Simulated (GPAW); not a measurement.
# Near-edge structure at the Cl K edge of CsGeCl3 (R3m)

What does one-electron theory with a core hole give for the Cl K edge of CsGeCl3 (R3m)?

Main program and level: GPAW 26.7.0; X-ray absorption from dipole matrix elements to empty bands, plane-wave PAW LDA.

## Step 1: The structure

The structure is trigonal, space group R3m (No. 160). The conventional cell has a = 7.694 Å, b = 7.694 Å, c = 9.535 Å, α = 90.00°, β = 90.00°, γ = 120.00°. Cs has 12 Cl at 3.86 to 3.90 Å nearest. Ge has 3 Cl at 2.37 Å nearest. Nearest to Cl lie 2 Ge at 2.37 to 3.10 Å and 4 Cs at 3.86 to 3.90 Å. Farther neighbours and most contacts between anions are not listed.

As a file:

```cif
data_structure
_symmetry_space_group_name_H-M 'R3m:H'
_symmetry_Int_Tables_number 160
_cell_length_a 7.6936
_cell_length_b 7.6936
_cell_length_c 9.5349
_cell_angle_alpha 90.000
_cell_angle_beta 90.000
_cell_angle_gamma 120.000
_cell_volume 488.78
loop_
_atom_site_label
_atom_site_type_symbol
_atom_site_symmetry_multiplicity
_atom_site_Wyckoff_symbol
_atom_site_fract_x
_atom_site_fract_y
_atom_site_fract_z
_atom_site_occupancy
Cs1 Cs 3 a 0.33333 0.66667 0.66507 1
Ge1 Ge 3 a 0.33333 0.66667 0.18220 1
Cl1 Cl 9 b 0.63462 0.81731 0.31402 1
```

## Step 2: The field without a hole

A plain self-consistent run shows whether there is a gap, which decides the set-up of the core-hole run.

scf.py

```python
import numpy as np
from ase import Atoms
from ase.parallel import parprint, paropen
from gpaw import GPAW, PW, FermiDirac, Mixer, MixerDif, setup_paths
from gpaw.test import gen
setup_paths.insert(0, '.')
gen('Cl', name='nch1s', xcname='LDA', corehole=(1, 0, 0), write_xml=True)
from gpaw.mpi import world
world.barrier()

atoms = Atoms('CsGeCl3',
    cell=[[3.84681639, 2.22096048, 3.17830053],
     [-3.84681639, 2.22096048, 3.17830053],
     [0, -4.44192096, 3.17830053]],
    scaled_positions=[[0.99840335, 0.99840335, 0.99840335],
     [0.51553315, 0.51553315, 0.51553315],
     [0.94863817, 0.49671267, 0.49671267],
     [0.49671267, 0.94863817, 0.49671267],
     [0.49671267, 0.49671267, 0.94863817]],
    pbc=True)
atoms.calc = calc = GPAW(legacy_gpaw=True, mode=PW(430, force_complex_dtype=True), xc='LDA', setups={2: 'nch1s'},
    kpts={'size': (5, 5, 5), 'gamma': True}, occupations=FermiDirac(0.05),
    charge=0, mixer=Mixer(0.1, 5, 50), maxiter=150,
    convergence={'density': 0.0001, 'eigenstates': 1e-6}, txt='scf.txt')
energy = atoms.get_potential_energy() + calc.get_reference_energy()
ef = calc.get_fermi_level()
out = dict(energy=energy, fermi=ef, forces=atoms.get_forces().tolist())
parprint(f'all-electron energy {energy:.4f} eV, Fermi level {ef:.4f} eV')
ev = np.array([[calc.get_eigenvalues(k, s) for k in range(len(calc.get_ibz_k_points()))] for s in range(calc.get_number_of_spins())])
out['homo'], out['lumo'], out['counts'] = ev[ev < ef].max(), ev[ev > ef].min(), sorted(set((ev < ef).sum((0, 2)).tolist()))
out['filled'] = (ev[:, 0] < ef).sum(1).tolist()
import json
with paropen('out.json', 'w') as f:
    json.dump(out, f)
```

The run is started by

```sh
> OMP_NUM_THREADS=1 mpirun -n 4 gpaw python scf.py
```

Numbers of over 12 decimals in the logs are rounded to 6 here.

Output:

```text
Input parameters:
  convergence: {density: 0.0001,
                eigenstates: 1e-06}
  kpts: {gamma: True,
         size: (5, 5, 5)}
  maxiter: 150
  mixer: {backend: pulay,
          beta: 0.1,
          method: separate,
          nmaxold: 5,
          weight: 50}
  mode: {ecut: 430.0,
         force_complex_dtype: True,
         name: pw}
  occupations: {fixmagmom: False,
                name: fermi-dirac,
                width: 0.05}
  setups: {2: nch1s}

Initialize ...

[... PAW data sets ...]

Reference energy: -306209.471884  # eV

Spin-paired calculation

[... convergence settings ...]
Symmetries present (total): 1
  [... symmetry matrices ...]

125 k-points: 5 x 5 x 5 Monkhorst-Pack grid
63 k-points in the irreducible part of the Brillouin zone
       k-points in crystal coordinates                weights
   0:     0.00000000    0.00000000    0.00000000          1/125
   1:     0.00000000    0.00000000    0.20000000          2/125
   2:     0.00000000    0.00000000    0.40000000          2/125
   3:     0.00000000    0.20000000   -0.40000000          2/125
   4:     0.00000000    0.20000000   -0.20000000          2/125
   5:     0.00000000    0.20000000    0.00000000          2/125
   6:     0.00000000    0.20000000    0.20000000          2/125
   7:     0.00000000    0.20000000    0.40000000          2/125
   8:     0.00000000    0.40000000   -0.40000000          2/125
   9:     0.00000000    0.40000000   -0.20000000          2/125
          ...
  62:     0.40000000    0.40000000    0.40000000          2/125

Wave functions: Plane wave expansion
  Cutoff energy: 430.000 eV
  Number of coefficients (min, max): 3275, 3313
  Pulay-stress correction: 0.000000 eV/Ang^3 (de/decut=0.000000)
  Using FFTW library
  Wavefunction extrapolation:
    Improved wavefunction reuse through dual PAW basis

Occupation numbers: Fermi-Dirac:
  width: 0.0500  # eV

Eigensolver
   Davidson(niter=2)

Densities:
  Coarse grid: 27*27*27 grid
  Fine grid: 54*54*54 grid
  Total Charge: 0.000000

Density mixing:
  Method: separate
  Backend: pulay
  Linear mixing parameter: 0.1
  old densities: 5
  Width of damping distribution: 1.1
  Damping of long wavelength oscillations: 50

[... Hamiltonian set-up ...]
Number of atoms: 5
Number of atomic orbitals: 21
Number of bands in calculation: 21
Number of valence electrons: 34
Bands to converge: occupied

... initialized

Initializing position-dependent things.

Density initialized from atomic densities
Creating initial wave functions:
  21 bands from LCAO basis set

            Cs

         Cl      Cl

           Cle

Atomic positions and initial magnetic moments

Positions:
   0 Cs    -0.000000    0.000000    9.519678    ( 0.0000,  0.0000,  0.0000)
   1 Ge     0.000000   -0.000000    4.915558    ( 0.0000,  0.0000,  0.0000)
   2 Cl     1.738474    1.003709    6.172461    ( 0.0000,  0.0000,  0.0000)
   3 Cl    -1.738474    1.003709    6.172461    ( 0.0000,  0.0000,  0.0000)
   4 Cl     0.000000   -2.007417    6.172461    ( 0.0000,  0.0000,  0.0000)

Unit cell:
           periodic     x           y           z      points  spacing
  1. axis:    yes    3.846816    2.220960    3.178301    27     0.2023
  2. axis:    yes   -3.846816    2.220960    3.178301    27     0.2023
  3. axis:    yes    0.000000   -4.441921    3.178301    27     0.2023

  Lengths:   5.461891   5.461891   5.461891
  Angles:   89.546228  89.546228  89.546228

Effective grid spacing dv^(1/3) = 0.2023

iter:   1   -19.999760
iter:   2   -19.841511   -1.74  -1.21
iter:   3   -19.572002   -1.98  -1.30
iter:   4   -19.547393   -2.57  -1.55
iter:   5   -19.535182   -2.84  -1.73
iter:   6   -19.533938c  -3.43  -2.30
iter:   7   -19.532057c  -4.15  -2.42
iter:   8   -19.531767c  -4.58  -2.80
iter:   9   -19.531764c  -5.39  -3.16
iter:  10   -19.531744c  -5.93  -3.27
iter:  11   -19.531747c  -5.75  -3.66
iter:  12   -19.531743c  -6.22c -3.67
iter:  13   -19.531742c  -7.67c -3.94
iter:  14   -19.531741c  -8.10c -4.03c

Converged after 14 iterations.

Dipole moment: (-0.000000, -0.000051, 18.598247) |e|*Ang

Energy contributions relative to reference atoms: (reference = -306209.471884)

Kinetic:        +15.628932
Potential:      -17.281283
External:        +0.000000
XC:             -17.820862
Entropy (-ST):   -0.000000
Local:           -0.058528
SIC:             +0.000000
--------------------------
Free energy:    -19.531741
Extrapolated:   -19.531741

Showing only first 2 kpts
 Kpt  Band  Eigenvalues  Occupancy
  0    15      0.07981    2.00000
  0    16      0.27301    2.00000
  0    17      5.79499    0.00000
  0    18      7.17773    0.00000

  1    15      0.05136    2.00000
  1    16      0.43351    2.00000
  1    17      6.18161    0.00000
  1    18      7.04747    0.00000

Fermi level: 3.50284

Gap: 2.689 eV
Transition (v -> c):
  (s=0, k=38, n=16, [0.40, -0.40, -0.40]) -> (s=0, k=58, n=17, [0.40, 0.40, -0.40])
Direct/indirect transitions are different
Direct gap: 2.689 eV
Transition at: (s=0, k=58, n=16, [0.40, 0.40, -0.40])

Forces in eV/Ang:
  0 Cs    0.00000   -0.00001   -0.00826
  1 Ge    0.00000   -0.00001   -0.14796
  2 Cl    0.05124    0.02957    0.04609
  3 Cl   -0.05124    0.02957    0.04609
  4 Cl    0.00000   -0.05908    0.04617
Scalar-relativistic atomic LDA calculation for Cl (Chlorine, Z=17)
Core hole in 1s state (1s occupation: 2.0)
450 radial gridpoints.
|------------------------------------------------|
|------------------------------------------------|
[... the atom generator's iteration count ...]

Energy contributions:
-------------------------
Kinetic:     +461.711596
XC:           -26.712365
Potential:   -895.068763
-------------------------
Total:       -460.069532

state      eigenvalue         ekin         rmax
-----------------------------------------------
1s^2.0 :  -100.742161   137.761138        0.060
2s^2.0 :    -9.249220    21.499282        0.363
2p^6.0 :    -7.042117    20.643037        0.301
3s^2.0 :    -0.760282     3.449200        1.278
3p^5.0 :    -0.319739     2.486826        1.424
-----------------------------------------------
(units: Bohr and Hartree)

Generating PAW setup
Kinetic energy of the core from tauc = 443.785911
Cutoffs:
rc(s)=1.500
rc(p)=1.500
rc(d)=1.500
rc(vbar)=1.350
rc(comp)=1.500
rc(nct)=1.500

Kinetic energy of the core states: 442.379064
Charge: 0.0
Core electrons: 10.0
Valence electrons: 7.0
Pseudo-core charge: 0.174518
Shape function alpha=4.444
Pseudo-electron charge 7.502891
state    eigenvalue         norm
--------------------------------
3s(2) :    -0.760282     1.143215
*s    :     0.239718
3p(5) :    -0.319739     1.008389
*p    :     0.680261
*d    :     0.000000
--------------------------------

Diagonalizing with gridspacing h=0.050

state   all-electron     PAW
-------------------------------
3s:      -0.760282    -0.760987
3p:      -0.319739    -0.320416
*d:                    0.046341
*f:                    0.076040
-------------------------------
all-electron energy -306229.0036 eV, Fermi level 3.5028 eV
```

Elapsed: 16 s, on 4 MPI ranks of Intel Xeon Platinum 8488C (Sapphire Rapids), shared host; peak memory 0.22 GiB; 62 s of CPU time.

The mesh shows a gap of 2.69 eV, so the hole is first treated in a charged cell, without the excited electron.

## Step 3: Spectrum without a core hole, Cl atom 3

This cheap baseline ignores the attraction of the hole: it shows the absorber's empty states as they are in the ground state. The data set with a hole of occupation 0 only carries the core orbital.

The absorber has 1 Ge at 2.37 Å (terminal, site symmetry m).

xas.py

```python
import numpy as np
from ase import Atoms
from ase.parallel import parprint, paropen
from gpaw import GPAW, PW, FermiDirac, Mixer, MixerDif, setup_paths
from gpaw.test import gen
setup_paths.insert(0, '.')
gen('Cl', name='nch1s', xcname='LDA', corehole=(1, 0, 0), write_xml=True)
from gpaw.mpi import world
world.barrier()

atoms = Atoms('CsGeCl3',
    cell=[[3.84681639, 2.22096048, 3.17830053],
     [-3.84681639, 2.22096048, 3.17830053],
     [0, -4.44192096, 3.17830053]],
    scaled_positions=[[0.99840335, 0.99840335, 0.99840335],
     [0.51553315, 0.51553315, 0.51553315],
     [0.94863817, 0.49671267, 0.49671267],
     [0.49671267, 0.94863817, 0.49671267],
     [0.49671267, 0.49671267, 0.94863817]],
    pbc=True)
atoms.calc = calc = GPAW(legacy_gpaw=True, mode=PW(430, force_complex_dtype=True), xc='LDA', setups={2: 'nch1s'},
    kpts={'size': (5, 5, 5), 'gamma': True}, occupations=FermiDirac(0.02),
    charge=0, mixer=Mixer(0.1, 5, 50), maxiter=150,
    convergence={'density': 0.0001, 'eigenstates': 1e-6}, txt='scf.txt')
energy = atoms.get_potential_energy() + calc.get_reference_energy()
ef = calc.get_fermi_level()
out = dict(energy=energy, fermi=ef, forces=atoms.get_forces().tolist())
parprint(f'all-electron energy {energy:.4f} eV, Fermi level {ef:.4f} eV')
ev = np.array([[calc.get_eigenvalues(k, s) for k in range(len(calc.get_ibz_k_points()))] for s in range(calc.get_number_of_spins())])
out['homo'], out['lumo'], out['counts'] = ev[ev < ef].max(), ev[ev > ef].min(), sorted(set((ev < ef).sum((0, 2)).tolist()))
out['filled'] = (ev[:, 0] < ef).sum(1).tolist()

from ase.units import Ha
from gpaw.xas import dipole_matrix_elements
nb = int(calc.get_number_of_electrons() / 2) + 100
top, nb = nb, nb + 8 + nb // 12
nscf = calc.fixed_density(kpts={'size': (4, 4, 4), 'gamma': True}, nbands=nb,
    convergence={'bands': top, 'eigenstates': 5e-3}, maxiter=60, txt='nscf.txt')
cell = atoms.cell.array
ops = [cell.T @ U.T @ np.linalg.inv(cell.T) for U in nscf.wfs.kd.symmetry.op_scc]
filled = [17]  # bands filled in the ground state, by spin
E = np.arange(-25, 34, 0.1)
fwhm = np.interp(E, [4, 25], [0.9, 3.5])
Y, X, zero, highest = 0, 0, 1e9, 1e9
for spin in range(nscf.get_number_of_spins()):
    wfs = nscf.wfs
    mine = wfs.bd.get_slice()  # this rank's bands
    A = dipole_matrix_elements(wfs.setups[2])
    eps = np.zeros((wfs.kd.nibzkpts, nb))
    d = np.zeros((3, A.shape[1], wfs.kd.nibzkpts, nb), complex)
    for kpt in wfs.kpt_u:
        if kpt.s == spin and 2 in kpt.P_ani:
            eps[kpt.k, mine] = kpt.eps_n * Ha
            d[:, :, kpt.k, mine] = (kpt.weight * wfs.nspins / 2) ** 0.5 * np.inner(A, kpt.P_ani[2])
    world.sum(eps)
    world.sum(d)
    T = np.einsum('amkn,bmkn->abkn', d, d.conj()).real
    T = sum(np.einsum('ai,ijkn,bj->abkn', R, T, R) for R in ops) / len(ops)
    empty = np.ones_like(eps, bool) & (np.arange(nb) >= filled[spin])
    zero, highest = min(zero, eps[empty].min()), min(highest, eps[:, top - 1].min())
    lines = [(eps, T, empty)] if spin == 0 else lines + [(eps, T, empty)]
for eps, T, empty in lines:
    f = np.einsum('aakn->akn', T).reshape(3, -1)
    x = eps.ravel() - zero
    w = np.interp(x, E, fwhm) / 2.35482
    g = np.exp(-0.5 * ((E[:, None] - x) / w) ** 2) / (w * (2 * np.pi) ** 0.5)
    Y = Y + (f * empty.ravel()) @ g.T
    X = X + (f * ~empty.ravel()) @ g.T
out.update(E=E.round(2).tolist(), xas=Y.tolist(), xes=X.tolist(), zero=zero, valid=highest - zero, nk=len(eps), nb=nb)
for i in range(0, len(E), 10):
    parprint(f'{E[i]:7.2f}', *(f'{v:10.3e}' for v in Y[:, i]))
import json
with paropen('out.json', 'w') as f:
    json.dump(out, f)
```

The run is started by

```sh
> OMP_NUM_THREADS=1 mpirun -n 4 gpaw python xas.py
```

Output:

```text
Input parameters:
  convergence: {density: 0.0001,
                eigenstates: 1e-06}
  kpts: {gamma: True,
         size: (5, 5, 5)}
  maxiter: 150
  mixer: {backend: pulay,
          beta: 0.1,
          method: separate,
          nmaxold: 5,
          weight: 50}
  mode: {ecut: 430.0,
         force_complex_dtype: True,
         name: pw}
  occupations: {fixmagmom: False,
                name: fermi-dirac,
[...]
*p    :     0.680261
*d    :     0.000000
--------------------------------

Diagonalizing with gridspacing h=0.050

state   all-electron     PAW
-------------------------------
3s:      -0.760282    -0.760987
3p:      -0.319739    -0.320416
*d:                    0.046341
*f:                    0.076040
-------------------------------
all-electron energy -306229.0036 eV, Fermi level 3.5028 eV
[...]
32.00  1.784e-06  1.768e-06  1.928e-06
  33.00  1.684e-06  1.698e-06  1.840e-06
[key lines of the parts left out:]
Converged after 14 iterations.
Dipole moment: (-0.000000, -0.000051, 18.598247) |e|*Ang
Free energy:    -19.531741
Fermi level: 3.50284
```

The job ended after 49 s (4 MPI ranks; peak memory 0.38 GiB; 3.2 min of CPU time).

The Cl K spectrum, Cl atom 3, no core hole (energy from the lowest empty level; intensity scaled to a mean of 1 over the first 20 eV; polarised curves are means over the symmetry-equivalent atoms):

```
E (eV)  isotropic  ε ⊥ c  ε ∥ c
  -2.0       0.00   0.00   0.00
  -1.4       0.00   0.00   0.00
  -0.8       0.01   0.01   0.01
  -0.2       0.14   0.15   0.12
   0.4       0.41   0.45   0.35
   1.0       0.52   0.53   0.49
   1.6       1.72   1.72   1.74
   2.2       1.46   1.42   1.54
   2.8       1.74   1.71   1.79
   3.4       2.06   2.12   1.95
   4.0       1.60   1.70   1.40
   4.6       1.15   1.23   1.00
   5.2       0.97   0.99   0.95
   5.8       1.15   1.16   1.12
   6.4       0.98   1.00   0.95
   7.0       0.70   0.70   0.70
   7.6       0.59   0.59   0.59
   8.2       0.54   0.54   0.54
   8.8       0.54   0.54   0.54
   9.4       0.64   0.64   0.62
  10.0       0.78   0.80   0.73
  10.6       0.83   0.86   0.76
  11.2       0.80   0.83   0.75
  11.8       0.79   0.81   0.75
  12.4       0.83   0.84   0.81
  13.0       0.91   0.89   0.93
  13.6       1.02   0.97   1.11
  14.2       1.14   1.07   1.28
  14.8       1.22   1.15   1.37
  15.4       1.22   1.17   1.33
  16.0       1.15   1.12   1.20
  16.6       1.03   1.03   1.04
  17.2       0.93   0.94   0.91
  17.8       0.88   0.89   0.86
  18.4       0.89   0.90   0.87
  19.0       0.92   0.94   0.89
  19.6       0.95   0.97   0.91
  20.2       0.97   1.00   0.92
  20.8       0.99   1.02   0.93
  21.4       1.00   1.03   0.94
  22.0       1.00   1.02   0.96
  22.6       0.98   0.99   0.95
  23.2       0.94   0.95   0.93
  23.8       0.91   0.91   0.90
  24.4       0.89   0.89   0.89
  25.0       0.90   0.90   0.90
  25.6       0.92   0.91   0.93
  26.2       0.95   0.94   0.98
  26.8       0.99   0.97   1.04
  27.4       1.03   0.99   1.09
  28.0       1.05   1.01   1.13
  28.6       1.06   1.02   1.15
  29.2       1.05   1.01   1.13
  29.8       1.02   0.99   1.09
  30.4       0.98   0.95   1.03
  31.0       0.92   0.90   0.97
  31.6       0.87   0.85   0.92
```

Main maxima below 24 eV (height): 1.8 eV (1.91), 3.2 eV (2.20), 5.8 eV (1.15), 15.1 eV (1.23) and 21.7 eV (1.00). A K edge sees empty p states on the absorber.

The same matrix elements for filled bands give the Cl K emission of Cl atom 3 (ground-state approximation; energy from the lowest empty level, largest value 1):

```
E (eV)  emission
-24.00      0.00
-23.25      0.00
-22.50      0.00
-21.75      0.00
-21.00      0.00
-20.25      0.00
-19.50      0.00
-18.75      0.00
-18.00      0.00
-17.25      0.00
-16.50      0.00
-15.75      0.00
-15.00      0.00
-14.25      0.00
-13.50      0.00
-12.75      0.00
-12.00      0.00
-11.25      0.00
-10.50      0.03
 -9.75      0.04
 -9.00      0.01
 -8.25      0.00
 -7.50      0.04
 -6.75      0.23
 -6.00      0.36
 -5.25      0.73
 -4.50      0.95
 -3.75      0.27
 -3.00      0.10
 -2.25      0.03
 -1.50      0.00
 -0.75      0.00
  0.00      0.00
  0.75      0.00
  1.50      0.00
  2.25      0.00
  3.00      0.00
```

Emission maxima: -4.6 eV (1.00).

## Step 4: Reference energy of the cell

The photon energy needs a difference of total energies, so the cell and mesh of the coming hole run are first run without a hole.

scf.py: that of step 2 with these lines changed.

```diff
@@ -21,3 +21,3 @@
 atoms.calc = calc = GPAW(legacy_gpaw=True, mode=PW(430, force_complex_dtype=True), xc='LDA', setups={2: 'nch1s'},
-    kpts={'size': (5, 5, 5), 'gamma': True}, occupations=FermiDirac(0.05),
+    kpts={'size': (4, 4, 4), 'gamma': True}, occupations=FermiDirac(0.02),
     charge=0, mixer=Mixer(0.1, 5, 50), maxiter=150,
```

The run is started by

```sh
> OMP_NUM_THREADS=1 mpirun -n 4 gpaw python scf.py
```

Output:

```text
Input parameters:
  convergence: {density: 0.0001,
                eigenstates: 1e-06}
  kpts: {gamma: True,
         size: (4, 4, 4)}
  maxiter: 150
  mixer: {backend: pulay,
          beta: 0.1,
          method: separate,
          nmaxold: 5,
          weight: 50}
  mode: {ecut: 430.0,
         force_complex_dtype: True,
         name: pw}
  occupations: {fixmagmom: False,
                name: fermi-dirac,
[...]
3s(2) :    -0.760282     1.143215
*s    :     0.239718
3p(5) :    -0.319739     1.008389
*p    :     0.680261
*d    :     0.000000
--------------------------------

Diagonalizing with gridspacing h=0.050

state   all-electron     PAW
-------------------------------
3s:      -0.760282    -0.760987
3p:      -0.319739    -0.320416
*d:                    0.046341
*f:                    0.076040
-------------------------------
all-electron energy -306228.9873 eV, Fermi level 3.5639 eV
[key lines of the parts left out:]
Converged after 14 iterations.
Dipole moment: (-0.000000, -0.000051, 18.600005) |e|*Ang
Free energy:    -19.515395
Fermi level: 3.56386
```

Run time: 11 s. Hardware: 4 MPI ranks; peak memory 0.22 GiB; 41 s of CPU time.

Reference energy: -306228.987 eV with the cores included.

(Continued in part 2 of 3.)

[Banner, clock and machine lines of the logs are left out without a mark of their own.]

[Logs are printed without paths, hosts, clocks, repeated set-up lines and the standing remarks that a program may print on its own settings, such as how far it seeks lower states.]

[Hosts, paths, dates, database ids (printed as entryN), source tags and the programs' standing remarks are cut or masked in the printed files.]

[Lists of maxima count a maximum above −3 eV only where it reaches 4 % of the highest in the window and stands out from its surroundings by 2 % of it (1.5 % where it reaches 55 %); shoulders and weaker maxima are passed over, and of the rest the first, up to two pre-edge ones and the few strongest are named.]
